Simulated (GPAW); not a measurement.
**3d dopants in SiC: moments across the series**

One cation of SiC is replaced by one 3d element after another. What moment does each carry?

Calculated with GPAW 26.7.0; PBE; plane waves with GPAW's PAW setups, scalar-relativistic.

### Step 1. The starting structure

The structure is tetragonal, space group P-42m (No. 111). Conventional cell: a = 8.720 Å, b = 8.720 Å, c = 4.360 Å, α = 90.00°, β = 90.00°, γ = 90.00°. Nearest to V lie 4 C at 1.89 Å. Nearest to C lie 1 V at 1.89 Å and 3 Si at 1.89 Å. Nearest to Si lie 4 C at 1.89 Å. C has 4 Si at 1.89 Å nearest. C has 4 Si at 1.89 Å nearest. Model cell: substitutional dopants on the host's lattice, its constants typed without a cited source, atoms not relaxed. Farther neighbours are not listed.

This is the first member shown.

### Step 2. The first member

This run shows input and output; the others differ as the table says.

Input file order1.py:

```python
import json
import numpy as np
from ase import Atoms
from ase.parallel import paropen, parprint
from gpaw import GPAW

atoms = Atoms(['V', 'C', 'Si', 'C', 'Si', 'C', 'Si', 'C', 'Si', 'C', 'Si', 'C', 'Si', 'C', 'Si', 'C', 'Si', 'C', 'Si', 'C', 'Si', 'C', 'Si', 'C', 'Si', 'C', 'Si', 'C', 'Si', 'C', 'Si', 'C'],
    cell=[[8.72, 0.0, 0.0],
         [0.0, 8.72, 0.0],
         [0.0, 0.0, 4.36]],
    scaled_positions=[[0.0, 0.0, 0.0],
         [0.125, 0.125, 0.25],
         [0.0, 0.25, 0.5],
         [0.125, 0.375, 0.75],
         [0.25, 0.0, 0.5],
         [0.375, 0.125, 0.75],
         [0.25, 0.25, 0.0],
         [0.375, 0.375, 0.25],
         [0.0, 0.5, 0.0],
         [0.125, 0.625, 0.25],
         [0.0, 0.75, 0.5],
         [0.125, 0.875, 0.75],
         [0.25, 0.5, 0.5],
         [0.375, 0.625, 0.75],
         [0.25, 0.75, 0.0],
         [0.375, 0.875, 0.25],
         [0.5, 0.0, 0.0],
         [0.625, 0.125, 0.25],
         [0.5, 0.25, 0.5],
         [0.625, 0.375, 0.75],
         [0.75, 0.0, 0.5],
         [0.875, 0.125, 0.75],
         [0.75, 0.25, 0.0],
         [0.875, 0.375, 0.25],
         [0.5, 0.5, 0.0],
         [0.625, 0.625, 0.25],
         [0.5, 0.75, 0.5],
         [0.625, 0.875, 0.75],
         [0.75, 0.5, 0.5],
         [0.875, 0.625, 0.75],
         [0.75, 0.75, 0.0],
         [0.875, 0.875, 0.25]],
    pbc=True,
    magmoms=[2.0, 0.0, 0.0, 0.0, 0.0, 0.0, 0.0, 0.0, 0.0, 0.0, 0.0, 0.0, 0.0, 0.0, 0.0, 0.0, 0.0, 0.0, 0.0, 0.0, 0.0, 0.0, 0.0, 0.0, 0.0, 0.0, 0.0, 0.0, 0.0, 0.0, 0.0, 0.0])
atoms.calc = GPAW(mode={'name': 'pw', 'ecut': 600},
    xc='PBE',
    kpts={'size': (3, 3, 6), 'gamma': True},
    occupations={'name': 'fermi-dirac', 'width': 0.05},
    convergence={'density': 1e-05, 'energy': 1e-05},
    maxiter=200,
    mixer={'name': 'pulay', 'beta': 0.05, 'nmaxold': 6, 'weight': 50},
    symmetry={'tolerance': 1e-4},
    txt='order1.txt')
e = atoms.get_potential_energy(force_consistent=True)
res = {'free_energy': e, 'energy_sigma0': atoms.get_potential_energy(), 'fermi_energy': atoms.calc.get_fermi_level()}
res['moments'] = atoms.get_magnetic_moments().tolist()
res['total'] = atoms.get_magnetic_moment()
parprint('site moments (muB):', np.round(res['moments'], 3))
parprint(f"total moment: {res['total']:.3f} muB")
parprint(f'free energy: {e:.6f} eV')
atoms.calc.write('order1.gpw')
with paropen('results.json', 'w') as f:
    json.dump(res, f)
```

The run is started by

```bash
> OMP_NUM_THREADS=1 mpirun -n 4 gpaw python order1.py > order1.log
```

Numbers of over 12 decimals in the logs are rounded to 6 here.

Log:

```text
site moments (muB): [ 0.703 -0.01   0.011  0.     0.011  0.     0.005  0.     0.001  0.
  0.011 -0.01   0.001  0.     0.005  0.     0.001  0.     0.001  0.
  0.011 -0.01   0.005  0.     0.001  0.     0.001  0.     0.001  0.
  0.005 -0.01 ]
total moment: 0.872 muB
free energy: -240.160894 eV

--- order1.txt ---
Input parameters:
  mode=PW(ecut=600),
  convergence={'density': 1e-05, 'energy': 1e-05},
  kpts=MonkhorstPack(size=(3, 3, 6), gamma=True),
  maxiter=200,
  mixer=Pulay(name='pulay', nmaxold=6, beta=0.05, weight=50, sigma=0.015, g_ss=None),
  occupations=Occupations(name='fermi-dirac', width=0.05),
  symmetry=Symmetry(tolerance=0.0001),
  xc=XC(name='PBE')

Diagonalizing LCAO Hamiltonian
Converting LCAO to pw mode
      .--------------------.
     /|                    |
    / | C         C        |
   /  |     C          C   |
  /  SC      C SC       C  |
 *    .--Si--------Si------.
 |Si / C CSi Si  C  Ci    /
 |  /      C         C   /
 | /C Si      SC Si     /
 |/     Si        Si   /
 V---------Si---------*

Atoms  # Å, Bohr magnetons
|    | symbol |        x |        y |        z |    initial magnetic moments |
|----|--------|----------|----------|----------|-----------------------------|
|  0 |      V | 0.000000 | 0.000000 | 0.000000 | ( 0.0000,  0.0000,  2.0000) |
|  1 |      C | 1.090000 | 1.090000 | 1.090000 | ( 0.0000,  0.0000,  0.0000) |
|  2 |     Si | 0.000000 | 2.180000 | 2.180000 | ( 0.0000,  0.0000,  0.0000) |
|  3 |      C | 1.090000 | 3.270000 | 3.270000 | ( 0.0000,  0.0000,  0.0000) |
|  4 |     Si | 2.180000 | 0.000000 | 2.180000 | ( 0.0000,  0.0000,  0.0000) |
[...]
Zero:             -0.132896
  External:          0.000000
  Xc:             -280.547427
  Entropy:          -0.038106
  Spinorbit:         0.000000
  ----------------------------
  Free energy:    -240.160894
  Extrapolated:   -240.141841

dipole moment: (-77.621809, -77.621809, -76.449902)  # |e|*Ang

Total magnetic moment: (0.000000, 0.000000, 0.871952)

Local magnetic moments
|        x |        y |         z |
|----------|----------|-----------|
| 0.000000 | 0.000000 |  0.702977 |  # V    0
| 0.000000 | 0.000000 | -0.010413 |  # C    1
| 0.000000 | 0.000000 |  0.011183 |  # Si   2
| 0.000000 | 0.000000 |  0.000217 |  # C    3
| 0.000000 | 0.000000 |  0.011183 |  # Si   4
[...]
| 0.000000 | 0.000000 |  0.000780 |  # Si  28
| 0.000000 | 0.000000 |  0.000217 |  # C   29
| 0.000000 | 0.000000 |  0.004767 |  # Si  30
| 0.000000 | 0.000000 | -0.010413 |  # C   31

Fermi level: 9.810
Eigenvalues  # (at kpt = [0.000, 0.000, 0.000])
| band index |      eig [eV] | occ [0-1] |      eig [eV] | occ [0-1] |
|------------|---------------|-----------|---------------|-----------|
|          0 |       -55.244 |     1.000 |       -54.502 |     1.000 |
|        ... |               |           |               |           |
|         64 |         7.039 |     1.000 |         7.087 |     1.000 |
|         65 |         7.890 |     1.000 |         7.918 |     1.000 |
|         66 |         7.977 |     1.000 |         7.991 |     1.000 |
|         67 |         7.977 |     1.000 |         7.991 |     1.000 |
[...]
|         77 |        12.322 |     0.000 |        12.332 |     0.000 |
|         78 |        12.801 |     0.000 |        12.829 |     0.000 |
|         79 |        12.801 |     0.000 |        12.829 |     0.000 |
|        ... |               |           |               |           |
|         87 |        14.380 |     0.000 |        14.406 |     0.000 |

No gap
No difference between direct/indirect transitions


[key lines of the parts left out:]
Converged in 34 steps
```

Wall time 6.7 min (4 MPI ranks of Arm Neoverse V2, shared host); peak memory 2 GiB.

After 34 cycles the largest moment stands at 0.703 μB.

### Step 3. The series

All use a 3×3×6 mesh. Each dopant starts with a moment; a run without spin polarisation gives the energy that the moment gains.

| dopant | moment in its sphere (μB) | net moment (μB a cell) | largest moment elsewhere (μB) | gain by spin polarisation (meV) |
| --- | --- | --- | --- | --- |
| V | +0.70 | 0.87 | +0.01 | 86 |
| Cr | +1.77 | 2.00 | +0.02 | 717 |
| Mn | +2.32 | 2.90 | +0.03 | 288 |
| Fe | -0.00 | 0.00 | +0.00 | -0 |
| Ni | +0.78 | 1.83 | +0.05 | 66 |
| Cu | +0.01 | 0.06 | +0.00 | -0 |

### Step 4. Results

```json
{
  "largest net moment": "2.90 μB (Mn)",
  "within 0.02 of a whole number of μB": "Cr 2.00",
  "no settled moment": "Fe, Cu"
}
```

**Reading.** The net moment is largest for Mn, 2.90 μB, and vanishes or is a mere residue for Fe and Cu. Cr gives a whole number of μB, as a fixed count of unpaired electrons does. Each dopant had one start, so another spin state can lie lower; in so small a cell the dopant levels widen into bands, and with the smearing this can quench a moment. The atoms were not relaxed, which can shift moments and couplings. Trends hold for the rows shown; the series may have further members. Spin–orbit coupling is left out.

[Logs and program files are shortened in this print: banners, set-up blocks, solver, clock and traceback lines can be left out without a mark of their own.]

[Logs are printed without paths, hosts, clocks, repeated set-up lines and the standing remarks that a program may print on its own settings, such as how far it seeks lower states.]

[Hosts, paths, dates, database ids (printed as entryN), source tags and the programs' standing remarks are cut or masked in the printed files.]

[Where a cell is said to come from a database of computed structures, the database is the Materials Project.]
